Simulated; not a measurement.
# Screened interactions in RbMnF3 (Pm-3m)

Aim: U, U′ and J for the Mn d shell of RbMnF3 (Pm-3m).

Main program and level: unnamed code; non-magnetic LDA, then constrained RPA, plane waves, PAW.

### 1. The structure

Symmetry: Pm-3m, No. 221, cubic system. The conventional cell has a = 4.232 Å, b = 4.232 Å, c = 4.232 Å, α = 90.00°, β = 90.00°, γ = 90.00°. Nearest to Rb lie 12 F at 2.99 Å. Mn has 6 F at 2.12 Å nearest. F has 2 Mn at 2.12 Å and 4 Rb at 2.99 Å nearest. Farther neighbours and most contacts between anions are not listed.

The cell and positions are those that the Materials Project relaxed with its own functionals (PBE, PBE+U or r2SCAN), kept fixed. The default PAW set here is soft_2. Its files were made with PBE.

### 2. LDA bands and orbital weights

This step: DFT, LDA, plane waves, PAW.

Input file input.yaml:

```yaml
crystal:
  lattice:
    - [0.0, -4.23247214, 0.0]
    - [-4.23247214, 0.0, 0.0]
    - [0.0, 0.0, -4.23247214]
  atoms:
    - { symbol: Rb, position: [0.0, 0.0, 0.0] }
    - { symbol: Mn, position: [0.5, 0.5, 0.5] }
    - { symbol: F, position: [0.5, 0.0, 0.5] }
    - { symbol: F, position: [0.5, 0.5, 0.0] }
    - { symbol: F, position: [0.0, 0.5, 0.5] }
kpoints:
  mp_grid: { grid: [8, 8, 8] }
  band_path:
    path:
      - [[0.0, 0.0, 0.0], [0.0, 0.5, 0.0], [0.5, 0.5, 0.0], [0.0, 0.0, 0.0], [0.5, 0.5, 0.5], [0.0, 0.5, 0.0]]
      - [[0.5, 0.5, 0.5], [0.5, 0.5, 0.0]]
    npoints: 10
hamiltonian:
  xc: lda
scf:
  occupations: { method: gaussian, width: 0.08 }
  n_extra_bands: 19
  max_iter: 150
output:
  eigenvalues: true
  forces: true
  stress: true
  fatbands: true
  write_density: true
  write_potential: true
  elf: true
  volumetric_format: npy
```

Command:

```
dft run input.yaml --threads 4 --pin off --max-ram 9216MiB --backend cpu --events-out ev --progress --plain --runs-dir out
```

Numbers of over 12 decimals in the logs are rounded to 6 here.

The program printed:

```text
scf.n_extra_bands = 19 over 23 filled bands (N_el = 45.0): the run solves 42 bands
Engine: dft, aarch64-unknown-linux-gnu
Pseudopotentials: kind: paw
Pseudopotential: Rb, paw, valence charge 9, recommended cutoff 420 eV (normal), Rb.paw
Pseudopotential: Mn, paw, valence charge 15, recommended cutoff 420 eV (normal), Mn.paw
Pseudopotential: F, paw, valence charge 7, recommended cutoff 420 eV (normal), F.paw
Functional definition: SPW92
  exchange = slater_x
  correlation = pw_c
Crystal: 5 atoms, lattice volume = 75.820 Å³
Basis set: ecut = 420 eV, 1503 PW (Γ)
Bands: 42, of which v1, the nominal top of the filled ones, is band 23 counted from 1 (22 counted from 0)
Symmetry: 48 space group operations
Space group: Pm-3m (ITA 221), of the structure as read, at distance tolerance 4.2e-5 Å
k-points: 35 of 512
Non-local potential: Rb, projectors of the file, l = 0: 3, l = 1: 2, l = 2: 2
Non-local potential: Mn, projectors of the file, l = 0: 3, l = 1: 2, l = 2: 3, l = 3: 1
Non-local potential: F, projectors of the file, l = 0: 2, l = 1: 2, l = 2: 1
PAW form: soft (Blöchl's): semilocal exchange-correlation on the pseudo side does not see the compensation charge
PAW frozen core: Rb, regenerated for the run's functional, and the local potential with it (the file was generated under x = pbe(κ = 0.804, μ = 0.219515), c = pbe(β = 0.066725))
PAW frozen core: Mn, regenerated for the run's functional, and the local potential with it (the file was generated under x = pbe(κ = 0.804, μ = 0.219515), c = pbe(β = 0.066725))
PAW frozen core: F, regenerated for the run's functional, and the local potential with it (the file was generated under x = pbe(κ = 0.804, μ = 0.219515), c = pbe(β = 0.066725))
PAW one-centre angular grid: Rb, 110 points (default); XC on 64 Gauss nodes
PAW one-centre angular grid: Mn, 590 points (default); XC on 64 Gauss nodes
PAW one-centre angular grid: F, 110 points (default); XC on 64 Gauss nodes
Initial density: superposition of atomic densities (neutral atoms: chi_scale 0, normalization atom), corrected by the library's trained network
Initial wavefunctions: pseudopotential atomic-orbital guess
Functional: x = slater, c = lda
SCF iter   1: F=—  HF=-9394.428820 eV  |F-HF|=—  |Δ(HF+E_count)|=         —  Δρ=2.44e-2  dr2=2.54e-1  ethr=1.77e-3  ⟨swp⟩=5.9  Hψ=6613  notcnv=0  defer=246
preconditioner: auto → LDOS  [metal: Δε(μ)=0.022 eV  Ē_g=19.659 eV  σ=0.080 eV  W_gap=0.16  n_scr=18 (ndim 8)  ℏωp=25.9 eV  f_vac=0.056  D(μ)=12.90/eV (n_scr^D=202)  β→1.0]
SCF iter   2: F=—  HF=-9394.376530 eV  |F-HF|=—  |Δ(HF+E_count)|=   5.23e-2  Δρ=1.32e-2  dr2=5.64e-2  ethr=5.64e-4  ⟨swp⟩=2.2  Hψ=2647  notcnv=0  defer=386
SCF iter   3: F=—  HF=-9394.361221 eV  |F-HF|=—  |Δ(HF+E_count)|=   1.53e-2  Δρ=3.51e-3  dr2=8.65e-3  ethr=1.25e-4  ⟨swp⟩=2.0  Hψ=2150  notcnv=0  defer=386
SCF iter   4: F=—  HF=-9394.360213 eV  |F-HF|=—  |Δ(HF+E_count)|=   1.01e-3  Δρ=2.65e-3  dr2=5.17e-3  ethr=1.92e-5  ⟨swp⟩=2.7  Hψ=1820  notcnv=0  defer=386
SCF iter   5: F=—  HF=-9394.359546 eV  |F-HF|=—  |Δ(HF+E_count)|=   6.67e-4  Δρ=1.67e-3  dr2=2.26e-3  ethr=1.15e-5  ⟨swp⟩=1.0  Hψ=1082  notcnv=0  defer=386
SCF iter   6: F=—  HF=-9394.359030 eV  |F-HF|=—  |Δ(HF+E_count)|=   5.16e-4  Δρ=3.42e-4  dr2=7.09e-5  ethr=5.03e-6  ⟨swp⟩=1.9  Hψ=1177  notcnv=0  defer=386
SCF iter   7: F=—  HF=-9394.359020 eV  |F-HF|=—  |Δ(HF+E_count)|=   9.97e-6  Δρ=6.22e-5  dr2=1.68e-6  ethr=1.58e-7  ⟨swp⟩=2.1  Hψ=1543  notcnv=0  defer=383
SCF iter   8: F=-9394.359020 eV  HF=-9394.359020 eV  |F-HF|=1.23e-8  |Δ(HF+E_count)|=   2.65e-7  Δρ=6.80e-6  dr2=1.89e-8  ethr=2.22e-10  ⟨swp⟩=14.7  Hψ=11985  notcnv=0
SCF 1 converged in 8 iterations: F = -9394.359020 eV  dr2 = 1.89e-8
  greatest PAW one-centre occupation: 1.001 electrons in one spin orbital (limit 2), on the Mn atom at site 1 (counted from 0), in its partial waves of l = 1
NSCF: frozen V_eff on 62 k-points
SCF converged after 8 iterations
Free energy (F): -9394.359020 eV
Harris-Foulkes:  -9394.359020 eV  (|F-HF|=1.23e-8)
Internal energy: -9394.318989 eV  (E = F + TS)
E sigma→0 (E₀):  -9394.339004 eV
Entropy (-TS):   -0.040031 eV (-8.006 meV/atom)
Fermi energy:    7.115178 eV
--- Per-component energies (eV) ---
  E_band       = -488.665101
  E_kinetic    = 1106.815683
  E_local      = -4936.689453  (includes V_loc(G=0)·N_el)
  E_nonlocal   = 656.563579
  E_hartree    = 1903.836133
  E_xc         = -471.807084
  E_vxc        = -579.125481  (∫ρ·V_xc dr)
  E_paw        = -4330.598663  (= ΣΔE_a)
  E_vpaw       = -543.898862  (= ΣTr[D̂ρ^β])
  E_aug_tail   = 0.005985  (compensation charges beyond the density's cutoff)
  E_ewald      = -3323.440135
  E_core_change = 0.994967  (= ΣΔE_core)
  E_smearing   = -0.040031  (= −TS)
  E_closure    = -0.000000  (closes the sum)
  Σ components = -9394.359020   (vs F -9394.359020, Δ=0.00e0)
--- Forces (eV/Å), atoms counted from 1 ---
  atom   1  Rb     0.00000000     0.00000000     0.00000000
  atom   2  Mn    -0.00000000     0.00000000    -0.00000000
  atom   3  F     -0.00000000    -0.00000000     0.00000000
  atom   4  F     -0.00000000     0.00000000    -0.00000000
  atom   5  F     -0.00000000     0.00000000     0.00000000
  max |Σ_I F_I| component: 1.22e-28 eV/Å
--- Stress (GPa, compression-positive) ---
      -14.538008       0.000000       0.000000
       -0.000000     -14.538008      -0.000000
        0.000000       0.000000     -14.538008
  P = ⅓ Tr σ = -14.5380 GPa (-145.380 kbar)
--- Band table (eV; the first three rows and the last of 35) ---
  k-point 0: bands = [... 19 lower, 2.2021, 6.5229, 6.5229, 6.5229, 6.9519, 6.9519, 8.8986, 12.1891, ... 15 higher]
  k-point 1: bands = [... 19 lower, 2.1664, 6.5277, 6.5957, 6.5957, 6.9537, 7.1025, 9.1715, 12.3144, ... 15 higher]
  k-point 2: bands = [... 19 lower, 2.0839, 6.5393, 6.7675, 6.7675, 6.9577, 7.3995, 9.9189, 12.6313, ... 15 higher]
  k-point 34: bands = [... 19 lower, 2.4411, 7.3132, 7.3132, 7.3132, 8.6466, 8.6466, 12.2692, 12.2692, ... 15 higher]
```

Wall time 3.9 s (4 threads of Arm Neoverse V2, shared host); peak memory 0.43 GiB; 15 s of CPU time.

This step gave:

```
pressure : -14.54 GPa
```

The electronic bands at the labelled points (eV, zero at the Fermi level):

| point | band 20 | band 21 | band 22 | band 23 | band 24 | band 25 | band 26 | band 27 |
| --- | --- | --- | --- | --- | --- | --- | --- | --- |
| Γ | -4.91 | -0.59 | -0.59 | -0.59 | -0.16 | -0.16 | 1.78 | 5.07 |
| halfway | -5.03 | -0.58 | -0.35 | -0.35 | -0.16 | 0.28 | 2.80 | 5.52 |
| X | -5.15 | -0.56 | -0.15 | -0.11 | -0.11 | 0.61 | 4.66 | 5.03 |
| halfway | -4.88 | -0.33 | -0.11 | 0.03 | 0.08 | 1.04 | 5.16 | 5.39 |
| M | -4.69 | -0.11 | -0.11 | 0.14 | 0.19 | 1.53 | 5.34 | 6.48 |
| halfway | -4.93 | -0.34 | -0.34 | -0.17 | 0.04 | 0.66 | 3.56 | 5.86 |
| Γ | -4.91 | -0.59 | -0.59 | -0.59 | -0.16 | -0.16 | 1.78 | 5.07 |
| halfway | -4.92 | -0.17 | -0.16 | -0.16 | 0.65 | 0.65 | 4.08 | 6.38 |
| R | -4.67 | 0.20 | 0.20 | 0.20 | 1.53 | 1.53 | 5.15 | 5.15 |
| halfway | -4.85 | -0.15 | 0.03 | 0.04 | 0.64 | 1.15 | 5.22 | 5.68 |
| X | -5.15 | -0.56 | -0.15 | -0.11 | -0.11 | 0.61 | 4.66 | 5.03 |
| jump to R | -4.67 | 0.20 | 0.20 | 0.20 | 1.53 | 1.53 | 5.15 | 5.15 |
| halfway | -4.68 | 0.03 | 0.03 | 0.19 | 0.85 | 1.53 | 5.26 | 5.94 |
| M | -4.69 | -0.11 | -0.11 | 0.14 | 0.19 | 1.53 | 5.34 | 6.48 |

Of the projections kept (Mn 3d, F 2p), the largest for each band there; the rest of the weight can lie on other orbitals:

| point | band 20 | band 21 | band 22 | band 23 | band 24 | band 25 | band 26 | band 27 |
| --- | --- | --- | --- | --- | --- | --- | --- | --- |
| Γ | F 2p 0.97 | Mn 3d 0.99 | Mn 3d 0.99 | Mn 3d 0.99 | Mn 3d 0.97 | Mn 3d 0.97 | - | - |
| X | F 2p 0.99 | Mn 3d 0.99 | Mn 3d 0.97 | Mn 3d 0.93 | Mn 3d 0.93 | Mn 3d 0.82 | F 2p 0.10 | F 2p 0.11 |
| M | F 2p 1.00 | Mn 3d 0.93 | Mn 3d 0.93 | Mn 3d 0.90 | Mn 3d 0.90 | Mn 3d 0.77 | F 2p 0.12 | F 2p 0.03 |
| Γ | F 2p 0.97 | Mn 3d 0.99 | Mn 3d 0.99 | Mn 3d 0.99 | Mn 3d 0.97 | Mn 3d 0.97 | - | - |
| R | F 2p 1.00 | Mn 3d 0.90 | Mn 3d 0.90 | Mn 3d 0.90 | Mn 3d 0.77 | Mn 3d 0.77 | - | - |
| X | F 2p 0.99 | Mn 3d 0.99 | Mn 3d 0.97 | Mn 3d 0.93 | Mn 3d 0.93 | Mn 3d 0.82 | F 2p 0.10 | F 2p 0.11 |

Electrostatic potential energy in the ac plane at fractional y = 0.500, with atoms of Mn and F within 0.2 Å of it. With pseudopotentials it is smooth inside the atoms' cores, unlike the true potential.

Ten even steps from '_' (-45 eV) to '@' (11 eV), each cell a mean:
```
@@@@@@@@@@++....::##@@@@@@@@
@@@@@@@@@@%%++==**@@@@@@@@@@
@@@@@@@@@@@@@@%%@@@@@@@@@@@@
@@@@@@@@@@%%####%%%%@@@@@@@@
**%%@@@@%%**--::==##%%@@@@##
..--%%%%##::____..==%%@@**::
__..**%%**..______::##%%==..
..::##%%**::______--##@@++..
==**@@@@%%==::..::**%%@@%%++
@@@@@@@@@@%%****##%%@@@@@@@@
@@@@@@@@@@@@%%%%%%@@@@@@@@@@
@@@@@@@@@@@@##**%%@@@@@@@@@@
@@@@@@@@@@**::..--%%@@@@@@@@
@@@@@@@@@@==..__..**@@@@@@@@
```
Columns run along a (4.2 Å; values clipped at the 3rd and 97th percentile), rows up along c (4.2 Å). Atoms in or near the plane, at fractional coordinates: Mn at (0.50, 0.50), F at (0.50, 0.00), F at (0.00, 0.50).

Valence density in the ac plane at fractional y = 0.500, with atoms of Mn and F within 0.2 Å of it. It is the smooth field of the valence electrons, not physical close to the nuclei.

Ten steps, logarithmic in the rise over the least value, from '0' (0 e/Å³) to '9' (25 e/Å³), each cell a mean:
```
00002577631000
00001345421000
00000122210000
11000122110011
43111345421123
76312588741246
87422699852257
76322689842247
54211466531135
21101122210012
00000122110000
00001234310000
00001467631000
00002578741000
```
Columns run along a (4.2 Å), rows up along c (4.2 Å). Atoms in or near the plane, at fractional coordinates: Mn at (0.50, 0.50), F at (0.50, 0.00), F at (0.00, 0.50).

### 3. Constrained RPA: Mn d, bands v3 to c2, 4×4×4 mesh, medium accuracy

Constrained RPA screens the interaction with every transition except those inside the target bands, which a later many-body model would treat itself.

This step: constrained RPA on LDA, plane waves, PAW.

input.yaml, the sections that differ from step 2:

```yaml
kpoints:
  mp_grid: { grid: [8, 8, 8] }
output:
  crpa:
    kmesh: [4, 4, 4]
    target_bands: [v3, c2]
    projections: [{ species: Mn, l: d, shell: 3 }]
  local_orbitals:
    kmesh: [8, 8, 8]
    orbitals: [{ species: Mn, l: d, shell: 3 }]
    window: { bands: [v3, c2] }
    seedname: lo
# crystal, hamiltonian, scf: as in step 2
```

The program printed:

```text
[...]
Crystal: 5 atoms, lattice volume = 75.820 Å³
Basis set: ecut = 420 eV, 1503 PW (Γ)
Bands: 42, of which v1, the nominal top of the filled ones, is band 23 counted from 1 (22 counted from 0)
Symmetry: 48 space group operations
[...]
k-points: 35 of 512
[...]
SCF iter   1: F=—  HF=-9394.428823 eV  |F-HF|=—  |Δ(HF+E_count)|=         —  Δρ=2.44e-2  dr2=2.54e-1  ethr=1.77e-3  ⟨swp⟩=5.9  Hψ=6613  notcnv=0  defer=246
[...]
SCF iter   8: F=-9394.359020 eV  HF=-9394.359020 eV  |F-HF|=1.23e-8  |Δ(HF+E_count)|=   2.65e-7  Δρ=6.80e-6  dr2=1.88e-8  ethr=2.22e-10  ⟨swp⟩=8.9  Hψ=7626  notcnv=0
SCF 1 converged in 8 iterations: F = -9394.359020 eV  dr2 = 1.88e-8
[...]
NSCF: frozen V_eff on 38 k-points
[...]
cRPA screening: q 1/64
cRPA screening: q 2/64
cRPA screening: q 8/64 (q-point 3)
cRPA screening: q 11/64 (q-point 6)
cRPA screening: q 23/64 (q-point 7)
cRPA screening: q 35/64 (q-point 11)
cRPA screening: q 38/64 (q-point 22)
cRPA screening: q 46/64 (q-point 23)
cRPA screening: q 58/64 (q-point 27)
cRPA screening: q 64/64 (q-point 43)
SCF converged after 8 iterations
Free energy (F): -9394.359020 eV
[...]
Internal energy: -9394.318989 eV  (E = F + TS)
E sigma→0 (E₀):  -9394.339004 eV
Entropy (-TS):   -0.040031 eV (-8.006 meV/atom)
Fermi energy:    7.115178 eV
[...]
--- Band table (eV; the first three rows and the last of 35) ---
  k-point 0: bands = [... 19 lower, 2.2021, 6.5229, 6.5229, 6.5229, 6.9519, 6.9519, 8.8986, 12.1891, ... 15 higher]
  k-point 1: bands = [... 19 lower, 2.1664, 6.5277, 6.5957, 6.5957, 6.9537, 7.1025, 9.1715, 12.3144, ... 15 higher]
  k-point 2: bands = [... 19 lower, 2.0839, 6.5393, 6.7675, 6.7675, 6.9577, 7.3995, 9.9189, 12.6313, ... 15 higher]
  k-point 34: bands = [... 19 lower, 2.4411, 7.3132, 7.3132, 7.3132, 8.6466, 8.6466, 12.2692, 12.2692, ... 15 higher]
--- cRPA (band scheme, projected local orbitals): target bands 21..25 (1-based), 5 Wannier function(s), 4×4×4 mesh, 50 bands' worth read of 55 solved, ecut_chi 136.0 eV, v(q+G=0) probe_charge, pair densities all_electron ---
  bands read: the sum over 50 bands ends inside a degenerate multiplet in 1 slot, whose members it reads at an even weight; the widest, k=42: bands 49 to 51 (counted from 1) at 2/3 each
  χ-basis size per q: N_G = 256..284
  window electrons = 5.0000, filled by tetrahedron_uncorrected; constrained ε̄⁻¹(q = 0, 0) head = 0.396733; min gauge Gram eig = 0.7714
  Kanamori averages over each shell's own Wannier functions (sites counted from 0, functions from 1):
    Site 1, 3D, 5 of 5 d orbitals (Wannier functions 1, 2, 3, 4, 5; wannier90's mr 1, 2, 3, 4, 5):
      screened: U = 7.0583 eV, U' = 5.9188 eV, J = 0.5770 eV
      screened d-shell averages: U_bar = F0 = 6.1467 eV, J_bar = 0.8049 eV
      screened, to within: U = 1.7e-2 eV, U' = 1.7e-2 eV, J = 8.8e-4 eV
      screened d-shell averages, to within: U_bar = 1.5e-2 eV, J_bar = 1.3e-3 eV
      bare: V = 20.6342 eV, V' = 19.2038 eV, J = 0.7030 eV
      bare d-shell averages: V_bar = F0 = 19.4899 eV, J_bar = 0.9890 eV
  Hermiticity witness max|P − P†| over intra, direct and exchange elements: 1.07e-14 eV (screened), 3.55e-15 eV (bare)
  Reality witness max|Im| over intra, direct and exchange elements: 1.20e-17 eV (screened), 9.29e-19 eV (bare)
```

Elapsed: 77 s, on 4 threads; peak memory 0.62 GiB.

Numbers from this step:

- U: 7.058 eV
- U prime (inter-orbital): 5.919 eV
- J: 0.5770 eV
- bare V: 20.63 eV
- bare J: 0.7030 eV
- stated bound on U: 0.01620 eV
- U over bare V: 0.3421
- electrons in the window: 5.000
- head of the constrained inverse dielectric matrix: 0.3967
- least eigenvalue of the projection's overlap: 0.7714
- target functions: 5
- bands in the sums: 50
- r.m.s. miss of the model bands: 2.19e-5 eV
- width of the target bands: 2.124 eV
- weight of the projected orbitals in the window: 0.9079

On the Mn d shell, screening brings the on-site interaction from 20.6 eV down to U = 7.06 eV.

Kanamori averages over each shell's functions. Crpa shells, by row:

| site | element | shell | orbitals | U (eV) | U' (eV) | J (eV) | bare V (eV) | bare V' (eV) | bare J (eV) | bound on U (eV) |
| --- | --- | --- | --- | --- | --- | --- | --- | --- | --- | --- |
| 2 | Mn | 3D | 5 | 7.058 | 5.919 | 0.577 | 20.63 | 19.2 | 0.703 | 0.0162 |

Density-density elements U_iijj, eV. U matrix, by row:

| orbital | Mn2 dz2 | Mn2 dxz | Mn2 dyz | Mn2 dx2-y2 | Mn2 dxy |
| --- | --- | --- | --- | --- | --- |
| Mn2 dz2 | 6.969 | 6.12 | 6.12 | 5.614 | 5.68 |
| Mn2 dxz | 6.12 | 7.118 | 5.911 | 5.827 | 5.911 |
| Mn2 dyz | 6.12 | 5.911 | 7.118 | 5.827 | 5.911 |
| Mn2 dx2-y2 | 5.614 | 5.827 | 5.827 | 6.969 | 6.267 |
| Mn2 dxy | 5.68 | 5.911 | 5.911 | 6.267 | 7.118 |

Exchange elements U_ijji, eV. J matrix, by row:

| orbital | Mn2 dz2 | Mn2 dxz | Mn2 dyz | Mn2 dx2-y2 | Mn2 dxy |
| --- | --- | --- | --- | --- | --- |
| Mn2 dz2 | - | 0.462 | 0.462 | 0.678 | 0.697 |
| Mn2 dxz | 0.462 | - | 0.617 | 0.618 | 0.617 |
| Mn2 dyz | 0.462 | 0.617 | - | 0.618 | 0.617 |
| Mn2 dx2-y2 | 0.678 | 0.618 | 0.618 | - | 0.383 |
| Mn2 dxy | 0.697 | 0.617 | 0.617 | 0.383 | - |

Projected local orbitals of the target window. The electronic bands at the labelled points (eV, zero at the Fermi level; # counts the bands kept):

| point | #1 | #2 | #3 | #4 | #5 |
| --- | --- | --- | --- | --- | --- |
| Γ | -0.59 | -0.59 | -0.59 | -0.16 | -0.16 |
| halfway | -0.58 | -0.35 | -0.35 | -0.16 | 0.28 |
| X | -0.56 | -0.15 | -0.11 | -0.11 | 0.61 |
| halfway | -0.33 | -0.11 | 0.03 | 0.08 | 1.04 |
| M | -0.11 | -0.11 | 0.14 | 0.19 | 1.53 |
| halfway | -0.34 | -0.34 | -0.17 | 0.04 | 0.66 |
| Γ | -0.59 | -0.59 | -0.59 | -0.16 | -0.16 |
| halfway | -0.17 | -0.16 | -0.16 | 0.65 | 0.65 |
| R | 0.20 | 0.20 | 0.20 | 1.53 | 1.53 |
| halfway | -0.15 | 0.03 | 0.04 | 0.64 | 1.15 |
| X | -0.56 | -0.15 | -0.11 | -0.11 | 0.61 |
| jump to R | 0.20 | 0.20 | 0.20 | 1.53 | 1.53 |
| halfway | 0.03 | 0.03 | 0.19 | 0.85 | 1.53 |
| M | -0.11 | -0.11 | 0.14 | 0.19 | 1.53 |

The same for Kohn-Sham, solved directly:

| point | #1 | #2 | #3 | #4 | #5 |
| --- | --- | --- | --- | --- | --- |
| Γ | -0.59 | -0.59 | -0.59 | -0.16 | -0.16 |
| X | -0.56 | -0.15 | -0.11 | -0.11 | 0.61 |
| M | -0.11 | -0.11 | 0.14 | 0.19 | 1.53 |
| Γ | -0.59 | -0.59 | -0.59 | -0.16 | -0.16 |
| R | 0.20 | 0.20 | 0.20 | 1.53 | 1.53 |
| X | -0.56 | -0.15 | -0.11 | -0.11 | 0.61 |
| R | 0.20 | 0.20 | 0.20 | 1.53 | 1.53 |
| M | -0.11 | -0.11 | 0.14 | 0.19 | 1.53 |

The first set of electronic bands as a text plot (rows in eV):

```
    1.5 |              **                    *****        *******
    1.4 |             *                           *
    1.3 |            *   *                  *    * *
    1.2 |           *                                      *
    1.1 |                 *                *      * *
    1.0 |                                                   *
    1.0 |                  **                        *
    0.9 |          *                     **        *  *      *
    0.8 |         *
    0.7 |                    *          *              *
    0.6 |      ***                                  *   **
    0.5 |     *
    0.4 |    *                *        *             *        *
    0.3 |
    0.2 |   *                                                  *
    0.2 |            *****     *     **     *******   *   *******
    0.1 |  *       **     ****             *      ***       **
    0.0 |         **       ** * *   *    **        *****      *
   -0.1 |**    **********      *** *                   ***     **
   -0.2 |********    **  **  *    *     *           *    *
   -0.3 |    *      *      ** *        *             *
   -0.4 |   *      *         ***     **               *
   -0.5 |  *      *           ***   *                  *
   -0.5 |*********              ****                    **
         Γ      X      M          Γ            R        X|R     M
```

Onsite levels, by row:

| orbital | level less Fermi level (eV) |
| --- | --- |
| Mn2 dz2 | 0.6077 |
| Mn2 dxz | -0.1537 |
| Mn2 dyz | -0.1537 |
| Mn2 dx2-y2 | 0.6077 |
| Mn2 dxy | -0.1537 |

Largest distinct elements between sites. Hoppings, by row:

| from | to | cell | distance (Å) | t (eV) |
| --- | --- | --- | --- | --- |
| Mn2 dz2 | Mn2 dz2 | 0 0 -1 | 4.232 | -0.2772 |
| Mn2 dx2-y2 | Mn2 dx2-y2 | -1 0 0 | 4.232 | -0.2088 |
| Mn2 dz2 | Mn2 dx2-y2 | 1 0 0 | 4.232 | -0.1185 |
| Mn2 dxz | Mn2 dxz | 0 1 0 | 4.232 | -0.0948 |
| Mn2 dz2 | Mn2 dz2 | 0 1 0 | 4.232 | -0.072 |
| Mn2 dx2-y2 | Mn2 dx2-y2 | -1 -1 0 | 5.986 | 0.0297 |
| Mn2 dz2 | Mn2 dz2 | 0 1 1 | 5.986 | 0.0195 |
| Mn2 dx2-y2 | Mn2 dz2 | 0 -1 1 | 5.986 | -0.0176 |
| Mn2 dz2 | Mn2 dz2 | 0 0 2 | 8.465 | -0.0137 |
| Mn2 dz2 | Mn2 dz2 | -1 -1 0 | 5.986 | -0.011 |
| Mn2 dx2-y2 | Mn2 dx2-y2 | -2 0 0 | 8.465 | -0.0103 |
| Mn2 dxz | Mn2 dxz | 0 1 -1 | 5.986 | -0.0099 |

(Part 1 of 2 ends here.)

[Paths, hosts, dates, memory and timing lines, banners, echoed tables and standing remarks are left out of the program output.]

[Logs are printed without paths, hosts, clocks, repeated set-up lines and the standing remarks that a program may print on its own settings, such as how far it seeks lower states.]

[Runs of the session that timed out or met a known fault of the program may be left out.]

[Hosts, paths, dates, database ids (printed as entryN), source tags and the programs' standing remarks are cut or masked in the printed files.]
